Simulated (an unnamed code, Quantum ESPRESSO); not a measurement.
# Au(111), 5 layers against a metal electrode, part 4 of 5

How does the Fermi level of Au(111), 5 layers move as charge is added against a counter-electrode?

Quantum ESPRESSO 7.5; plane-wave DFT, PBE, GBRV ultrasoft pseudopotentials; geometry by the unnamed code with PAW datasets.

So far. Step 8 (SCF with pw.x: charge 0.0432 e): The electrode's potential over the Fermi level goes from 7.740 to 10.178 eV, the far face's from 5.224 to 5.228 eV. Step 8 (SCF with pw.x: charge 0.0432 e): Gauss's law asks for a slope of 180.95 q/A = 1.084 eV/Å in the gap; the run gives 1.081.

### 10. Self-consistent run: constant Fermi level -4.0 eV

GC-SCF turns the question round: the Fermi level is set (gcscf_mu, against the electrode) and the charge is found.

mu0.in

```
&control
  prefix = 'mu0'
  outdir = './out'
  pseudo_dir = './pseudo'
  calculation = 'scf'
  tprnfor = .true.
/
&system
  ibrav = 0
  nat = 5
  ntyp = 1
  ecutwfc = 40
  ecutrho = 200
  occupations = 'smearing'
  smearing = 'mv'
  degauss = 0.02
  assume_isolated = 'esm'
  esm_bc = 'bc3'
  lgcscf = .true.
  gcscf_mu = -4.0
  gcscf_conv_thr = 0.001
/
&electrons
  conv_thr = 1e-09
  mixing_beta = 0.2
  electron_maxstep = 160
  mixing_mode = 'TF'
  diagonalization = 'rmm-davidson'
  diago_rmm_conv = .false.
  diago_full_acc = .true.
/
ATOMIC_SPECIES
  Au  196.9666  au_pbe_v1.uspp.F.UPF
CELL_PARAMETERS angstrom
  2.88499566719813 0.00000000000000 0.00000000000000
  1.44249783359907 2.49847953760162 0.00000000000000
  0.00000000000000 0.00000000000000 24.42235639320000
ATOMIC_POSITIONS crystal
  Au  0.666666666667 0.666666666667 -0.136902046916
  Au  0.000000000000 0.000000000000 -0.040449883916
  Au  0.333333333333 0.333333333333 0.056002278984
  Au  0.666666666667 0.666666666667 0.156679391927
  Au  -0.000000000000 -0.000000000000 0.259740316562
K_POINTS automatic
  12 12 1 0 0 0
```

Launch:

```sh
$ OMP_NUM_THREADS=1 mpirun -n 4 pw.x -nk 4 -in mu0.in > mu0.out
```

Log:

```text
[banner, memory and clock lines left out]
Program PWSCF v.7.5 starts
[citation notice left out]

[...]
Message from routine iosys:
[...]
Message from routine setup:
[...]
bravais-lattice index     =            0
     lattice parameter (alat)  =       5.4519  a.u.
     unit-cell volume          =    1187.9691 (a.u.)^3
     number of atoms/cell      =            5
     number of atomic types    =            1
     number of electrons       =        55.00
     number of Kohn-Sham states=           34
     kinetic-energy cutoff     =      40.0000  Ry
     charge density cutoff     =     200.0000  Ry
     scf convergence threshold =      1.0E-09
     mixing beta               =       0.2000
     number of iterations used =            8  TF        mixing
     Exchange-correlation= SLA  PW   PBE  PBE
                           (   1   4   3   4   0   0   0)

     Effective Screening Medium Method
     Boundary Conditions: Vacuum-Slab-Metal
     total charge in unit cell        =   0.0000
     grid points for fit at edges     =        4

     >>>>> Grand-Canonical SCF is activated <<<<<
     Initial Total Charge  =     0.000000 e
     Target Fermi Energy   =    -4.000000 eV
     Thr. of Fermi Energy  =     0.001000 eV
     Wave-shift of Kerker  =     0.400000 bohr^-1
     Wave-shift of Hartree =     1.500000 bohr^-1
     Mixing Rate of Fermi  =     0.050000

[...]
PseudoPot. # 1 for Au read from file:
     ./pseudo/au_pbe_v1.uspp.F.UPF
     Pseudo is Ultrasoft + core correction, Zval = 11.0
     Generated by new atomic code, or converted to UPF format
     Using radial grid of  985 points,  7 beta functions with:
                l(1) =   0
                l(2) =   0
                l(3) =   1
                l(4) =   1
                l(5) =   2
                l(6) =   2
                l(7) =   3
     Q(r) pseudized with  6 coefficients,  rinner =    1.900   1.900   1.900
                                                       1.900   1.900   1.900
                                                       1.900

     atomic species   valence    mass     pseudopotential
     Au               11.00   196.96660     Au( 1.00)

      6 Sym. Ops. (no inversion) found

[...]
number of k points=    19  Marzari-Vanderbilt smearing, width (Ry)=  0.0200
[...]
Dense  grid:    56919 G-vectors     FFT dimensions: (  25,  25, 216)

     Smooth grid:    40301 G-vectors     FFT dimensions: (  24,  24, 192)

     Check: negative core charge=   -0.000006

     Initial potential from superposition of free atoms

     starting charge      54.9994, renormalised to      55.0000

     negative rho (up, down):  3.959E-05 0.000E+00
     Starting wfcs are   45 randomized atomic wfcs

     Self-consistent Calculation

     iteration #  1     ecut=    40.00 Ry     beta= 0.20
     Davidson diagonalization with overlap
     ethr =  1.00E-05,  avg # of iterations = 60.9

     negative rho (up, down):  6.254E-05 0.000E+00

     total energy              =    -574.93089942 Ry
     estimated scf accuracy    <       0.15338407 Ry

     total charge of GC-SCF    =      -0.00026975 e
     the Fermi energy          =      -4.16895473 eV
                        (error :       0.16895473 eV)

     iteration #  2     ecut=    40.00 Ry     beta= 0.20
[...]
negative rho (up, down):  3.539E-04 0.000E+00

[...]
total energy              =    -574.85074208 Ry
     estimated scf accuracy    <       0.08356648 Ry

     total charge of GC-SCF    =      -0.00357896 e
     the Fermi energy          =      -4.52719822 eV
                        (error :       0.52719822 eV)

     iteration #  3     ecut=    40.00 Ry     beta= 0.20
     RMM-DIIS diagonalization
[...]
negative rho (up, down):  3.279E-04 0.000E+00

[...]
total energy              =    -574.89214993 Ry
     estimated scf accuracy    <       0.00741185 Ry

     total charge of GC-SCF    =      -0.00420702 e
     the Fermi energy          =      -4.52768375 eV
                        (error :       0.52768375 eV)

     iteration #  4     ecut=    40.00 Ry     beta= 0.20
     RMM-DIIS diagonalization
[...]
negative rho (up, down):  5.010E-04 0.000E+00

[...]
total energy              =    -574.89290115 Ry
     estimated scf accuracy    <       0.00292040 Ry

     total charge of GC-SCF    =      -0.00683170 e
     the Fermi energy          =      -4.47783249 eV
                        (error :       0.47783249 eV)

     iteration #  5     ecut=    40.00 Ry     beta= 0.20
[...]
negative rho (up, down):  9.792E-04 0.000E+00

[...]
total energy              =    -574.89130625 Ry
     estimated scf accuracy    <       0.00158329 Ry

     total charge of GC-SCF    =      -0.00922363 e
     the Fermi energy          =      -4.06168113 eV
                        (error :       0.06168113 eV)

     iteration #  6     ecut=    40.00 Ry     beta= 0.20
     RMM-DIIS diagonalization
[...]
negative rho (up, down):  1.008E-03 0.000E+00

[...]
total energy              =    -574.89184407 Ry
     estimated scf accuracy    <       0.00043106 Ry

     total charge of GC-SCF    =      -0.00896638 e
     the Fermi energy          =      -4.00356695 eV
                        (error :       0.00356695 eV)

[...]
iteration # 27     ecut=    40.00 Ry     beta= 0.20
     RMM-DIIS diagonalization
     c_bands:  1 eigenvalues not converged
[...]
negative rho (up, down):  1.684E-04 0.000E+00

[...]
total energy              =    -574.89313596 Ry
     estimated scf accuracy    <          2.7E-09 Ry

     total charge of GC-SCF    =      -0.01215571 e
     the Fermi energy          =      -4.00035824 eV
                        (error :       0.00035824 eV)

     iteration # 28     ecut=    40.00 Ry     beta= 0.20
     RMM-DIIS diagonalization
     c_bands:  1 eigenvalues not converged
[...]
negative rho (up, down):  1.180E-04 0.000E+00

[...]
total energy              =    -574.89318515 Ry
     estimated scf accuracy    <          2.2E-09 Ry

     total charge of GC-SCF    =      -0.01216939 e
     the Fermi energy          =      -4.00028792 eV
                        (error :       0.00028792 eV)

     iteration # 29     ecut=    40.00 Ry     beta= 0.20
     RMM-DIIS diagonalization
     c_bands:  2 eigenvalues not converged
[...]
negative rho (up, down):  1.026E-04 0.000E+00

[...]
total energy              =    -574.89310786 Ry
     estimated scf accuracy    <          1.5E-09 Ry

     total charge of GC-SCF    =      -0.01216623 e
     the Fermi energy          =      -4.00016736 eV
                        (error :       0.00016736 eV)

     iteration # 30     ecut=    40.00 Ry     beta= 0.20
[...]
negative rho (up, down):  5.702E-05 0.000E+00

[...]
End of self-consistent calculation

          k = 0.0000 0.0000 0.0000 (  5193 PWs)   bands (ev):

   -13.3418 -12.4433 -11.5371 -11.1086 -10.8987  -8.7269  -8.6142  -8.5636
    -8.5636  -8.4398  -8.4398  -8.3106  -8.3106  -8.2112  -8.0713  -8.0713
    -7.8357  -7.8357  -7.1352  -7.0886  -7.0886  -6.8854  -6.8854  -6.5282
    -6.5282  -6.1106  -6.1106  -5.9545  -5.9545  -4.9516  -3.9983  -0.2988
     0.4903   0.5663

          k = 0.0000 0.0962 0.0000 (  5159 PWs)   bands (ev):

   -13.1290 -12.2336 -11.3296 -10.9183 -10.6981  -8.8290  -8.7192  -8.6400
    -8.4503  -8.4323  -8.3741  -8.3316  -8.2687  -8.1796  -8.0954  -7.9486
    -7.9096  -7.7099  -7.5532  -7.1876  -7.1702  -6.8823  -6.8395  -6.5345
    -6.4981  -6.3631  -6.1149  -5.9499  -5.9415  -4.5173  -3.3787  -0.1589
     0.6202   0.7254

[...]
the Fermi energy is    -4.0003 ev

!    total energy              =    -574.89293255 Ry
     estimated scf accuracy    <          9.7E-10 Ry

!    total charge of GC-SCF    =      -0.01219564 e
     smearing contrib. (-TS)   =      -0.00033745 Ry
     internal energy E=F+TS    =    -574.89259510 Ry

     The total energy is F=E-TS. E is the sum of the following terms:
     one-electron contribution =  -48960.81288688 Ry
     hartree contribution      =   24510.28428750 Ry
     xc contribution           =    -311.15165174 Ry
     ewald contribution        =   24186.78407057 Ry
     pot.stat. contrib. (-muN) =       0.00358545 Ry

     convergence has been achieved in  30 iterations

     negative rho (up, down):  5.702E-05 0.000E+00

     Forces acting on atoms (cartesian axes, Ry/au):

     atom    1 type  1   force =     0.00000000    0.00000000   -0.01937701
     atom    2 type  1   force =     0.00000000    0.00000000    0.00518354
     atom    3 type  1   force =     0.00000000    0.00000000    0.01389029
     atom    4 type  1   force =     0.00000000    0.00000000    0.00009907
     atom    5 type  1   force =     0.00000000    0.00000000   -0.00010313

     Total force =     0.024399     Total SCF correction =     0.000766

[...]
```

This step gave:

| Item | Value |
| --- | --- |
| Fermi energy | -4.000 eV |
| charge found by GC-SCF | -0.01220 e |
| vacuum line at the lower end of the cell, over the Fermi level | 5.203 eV |
| slope of the potential above | -0.3048 eV/Å |
| vacuum line at the upper end of the cell, over the Fermi level | 4.001 eV |

The potential energy, planar mean oscillates, so the rows of the table below give means over windows of 1.24 Å about each position, cut where the curve ends. Its maxima inside the range that stand out by 2 % of the span (Å: eV): -3.4: -1.82, -2.1: 0.432, -1.0: -2.18, 0.2: 0.363, 1.4: -2.07, 2.6: 1.09, 3.8: -2.08, 5.1: 1.58, 6.3: -1.65, 8.7: 4.97. Its minima: -3.7: -2.50, -2.9: -2.66, -1.5: -3.01, -0.6: -3.00, 0.9: -2.91, 1.8: -2.89, 3.4: -2.85, 4.3: -2.84, 5.9: -2.42, 6.8: -2.31.

Electrostatic potential energy of an electron; zero at the Fermi level. Potential energy, planar mean against z; means over each step:

```tsv
z (Å)	potential energy, planar mean (eV)
-11.59	5.20
-10.35	5.20
-9.11	5.20
-7.87	5.20
-6.63	5.19
-5.39	4.86
-4.15	0.0204
-2.91	-1.81
-1.67	-1.62
-0.43	-1.85
0.81	-1.79
2.05	-1.34
3.29	-1.68
4.53	-1.14
5.77	-1.17
7.01	-0.446
8.25	4.67
9.49	4.81
10.73	4.45
11.97	4.15
```

Gauss's law asks for a slope of 180.95 q/A = -0.306 eV/Å in the gap; the run gives -0.305.

### 11. Self-consistent run: constant Fermi level -6.0 eV

mu1.in, as its differences from the input of step 10:

```diff
@@ -1,3 +1,3 @@
 &control
-  prefix = 'mu0'
+  prefix = 'mu1'
   outdir = './out'
@@ -19,3 +19,3 @@
   lgcscf = .true.
-  gcscf_mu = -4.0
+  gcscf_mu = -6.0
   gcscf_conv_thr = 0.001
```

Launch:

```sh
$ OMP_NUM_THREADS=1 mpirun -n 4 pw.x -nk 4 -in mu1.in > mu1.out
```

Log:

```text
[banner, memory and clock lines left out]
Program PWSCF v.7.5 starts
[...]
Message from routine iosys:
[...]
Message from routine setup:
[...]
number of electrons       =        55.00
     number of Kohn-Sham states=           34
     kinetic-energy cutoff     =      40.0000  Ry
     charge density cutoff     =     200.0000  Ry
[...]
number of k points=    19  Marzari-Vanderbilt smearing, width (Ry)=  0.0200
[...]
Dense  grid:    56919 G-vectors     FFT dimensions: (  25,  25, 216)
[...]
negative rho (up, down):  3.959E-05 0.000E+00
     Starting wfcs are   45 randomized atomic wfcs
[...]
negative rho (up, down):  5.967E-05 0.000E+00
[...]
estimated scf accuracy    <       0.16111819 Ry
[...]
the Fermi energy          =      -4.26895473 eV
[...]
negative rho (up, down):  2.076E-04 0.000E+00
[...]
estimated scf accuracy    <       0.08403410 Ry
[...]
the Fermi energy          =      -5.28171439 eV
[...]
negative rho (up, down):  2.064E-04 0.000E+00
[...]
estimated scf accuracy    <       0.00601709 Ry
[...]
the Fermi energy          =      -6.22805512 eV
[...]
negative rho (up, down):  2.764E-04 0.000E+00
[...]
estimated scf accuracy    <       0.00322414 Ry
[...]
the Fermi energy          =      -6.12791950 eV
[...]
negative rho (up, down):  4.098E-04 0.000E+00
[...]
estimated scf accuracy    <       0.00091250 Ry
[...]
the Fermi energy          =      -5.86074349 eV
[...]
negative rho (up, down):  4.114E-04 0.000E+00
[...]
estimated scf accuracy    <       0.00053589 Ry
[...]
the Fermi energy          =      -6.11331894 eV
[...]
negative rho (up, down):  4.244E-04 0.000E+00
[...]
estimated scf accuracy    <       0.00020573 Ry
[...]
the Fermi energy          =      -6.06088578 eV
[...]
negative rho (up, down):  4.461E-04 0.000E+00
[...]
estimated scf accuracy    <       0.00002675 Ry
[...]
the Fermi energy          =      -6.05570152 eV
[...]
negative rho (up, down):  4.444E-04 0.000E+00
[...]
estimated scf accuracy    <       0.00000585 Ry
[...]
the Fermi energy          =      -6.00148380 eV
[...]
negative rho (up, down):  4.398E-04 0.000E+00
[...]
estimated scf accuracy    <       0.00000371 Ry
[...]
the Fermi energy          =      -6.00634090 eV
[...]
negative rho (up, down):  4.373E-04 0.000E+00
[...]
estimated scf accuracy    <       0.00000099 Ry
[...]
the Fermi energy          =      -5.99658360 eV
[...]
negative rho (up, down):  4.217E-04 0.000E+00
[...]
estimated scf accuracy    <       0.00000021 Ry
[...]
the Fermi energy          =      -5.99767779 eV
[...]
negative rho (up, down):  3.980E-04 0.000E+00
[...]
estimated scf accuracy    <       0.00000021 Ry
[...]
the Fermi energy          =      -5.99884510 eV
[...]
negative rho (up, down):  3.842E-04 0.000E+00
[...]
estimated scf accuracy    <       0.00000009 Ry
[...]
the Fermi energy          =      -5.99994781 eV
[...]
negative rho (up, down):  3.234E-04 0.000E+00
[...]
estimated scf accuracy    <       0.00000007 Ry
[...]
the Fermi energy          =      -5.99996807 eV
[...]
negative rho (up, down):  3.144E-04 0.000E+00
[...]
estimated scf accuracy    <       0.00000005 Ry
[...]
the Fermi energy          =      -6.00026470 eV
[...]
negative rho (up, down):  2.668E-04 0.000E+00
[...]
estimated scf accuracy    <       0.00000003 Ry
[...]
the Fermi energy          =      -6.00038943 eV
[...]
negative rho (up, down):  2.413E-04 0.000E+00
[...]
estimated scf accuracy    <       0.00000003 Ry
[...]
the Fermi energy          =      -5.99936979 eV
[...]
negative rho (up, down):  2.196E-04 0.000E+00
[...]
estimated scf accuracy    <          9.1E-09 Ry
[...]
the Fermi energy          =      -5.99957301 eV
[...]
negative rho (up, down):  1.831E-04 0.000E+00
[...]
estimated scf accuracy    <          6.9E-09 Ry
[...]
the Fermi energy          =      -5.99967694 eV
[...]
negative rho (up, down):  1.714E-04 0.000E+00
[...]
estimated scf accuracy    <          4.7E-09 Ry
[...]
the Fermi energy          =      -6.00017637 eV
[...]
negative rho (up, down):  1.284E-04 0.000E+00
[...]
estimated scf accuracy    <          2.5E-09 Ry
[...]
the Fermi energy          =      -5.99995584 eV
[...]
negative rho (up, down):  1.207E-04 0.000E+00
[...]
estimated scf accuracy    <          1.3E-09 Ry
[...]
the Fermi energy          =      -5.99997585 eV
[...]
negative rho (up, down):  6.251E-05 0.000E+00
[...]
the Fermi energy is    -6.0001 ev
!    total energy              =    -574.89238432 Ry
     estimated scf accuracy    <          9.1E-10 Ry
!    total charge of GC-SCF    =       0.00600222 e
     smearing contrib. (-TS)   =      -0.00031753 Ry
     internal energy E=F+TS    =    -574.89206679 Ry
[...]
one-electron contribution =  -48952.76366923 Ry
     hartree contribution      =   24502.23428746 Ry
     xc contribution           =    -311.14410866 Ry
     ewald contribution        =   24186.78407057 Ry
[...]
convergence has been achieved in  24 iterations
     negative rho (up, down):  6.251E-05 0.000E+00
[...]
Total force =     0.024457     Total SCF correction =     0.000441
[...]
```

Numbers from this step:

| Item | Value |
| --- | --- |
| Fermi energy | -6.000 eV |
| charge found by GC-SCF | 0.006002 e |
| vacuum line at the lower end of the cell, over the Fermi level | 5.213 eV |
| slope of the potential above | 0.1503 eV/Å |
| vacuum line at the upper end of the cell, over the Fermi level | 6.000 eV |

Gauss's law asks for a slope of 180.95 q/A = 0.151 eV/Å in the gap; the run gives 0.150.

(Part 4 of 5 ends here.)

[Logs are printed without paths, hosts, clocks, repeated set-up lines and the standing remarks that a program may print on its own settings, such as how far it seeks lower states.]

[Hosts, paths, dates, database ids (printed as entryN), source tags and the programs' standing remarks are cut or masked in the printed files.]

[Maps of the electrostatic potential energy from the unnamed code leave out the sawtooth potential of an applied field or a dipole correction, so their vacuum need not be flat; planar profiles and work functions include it.]
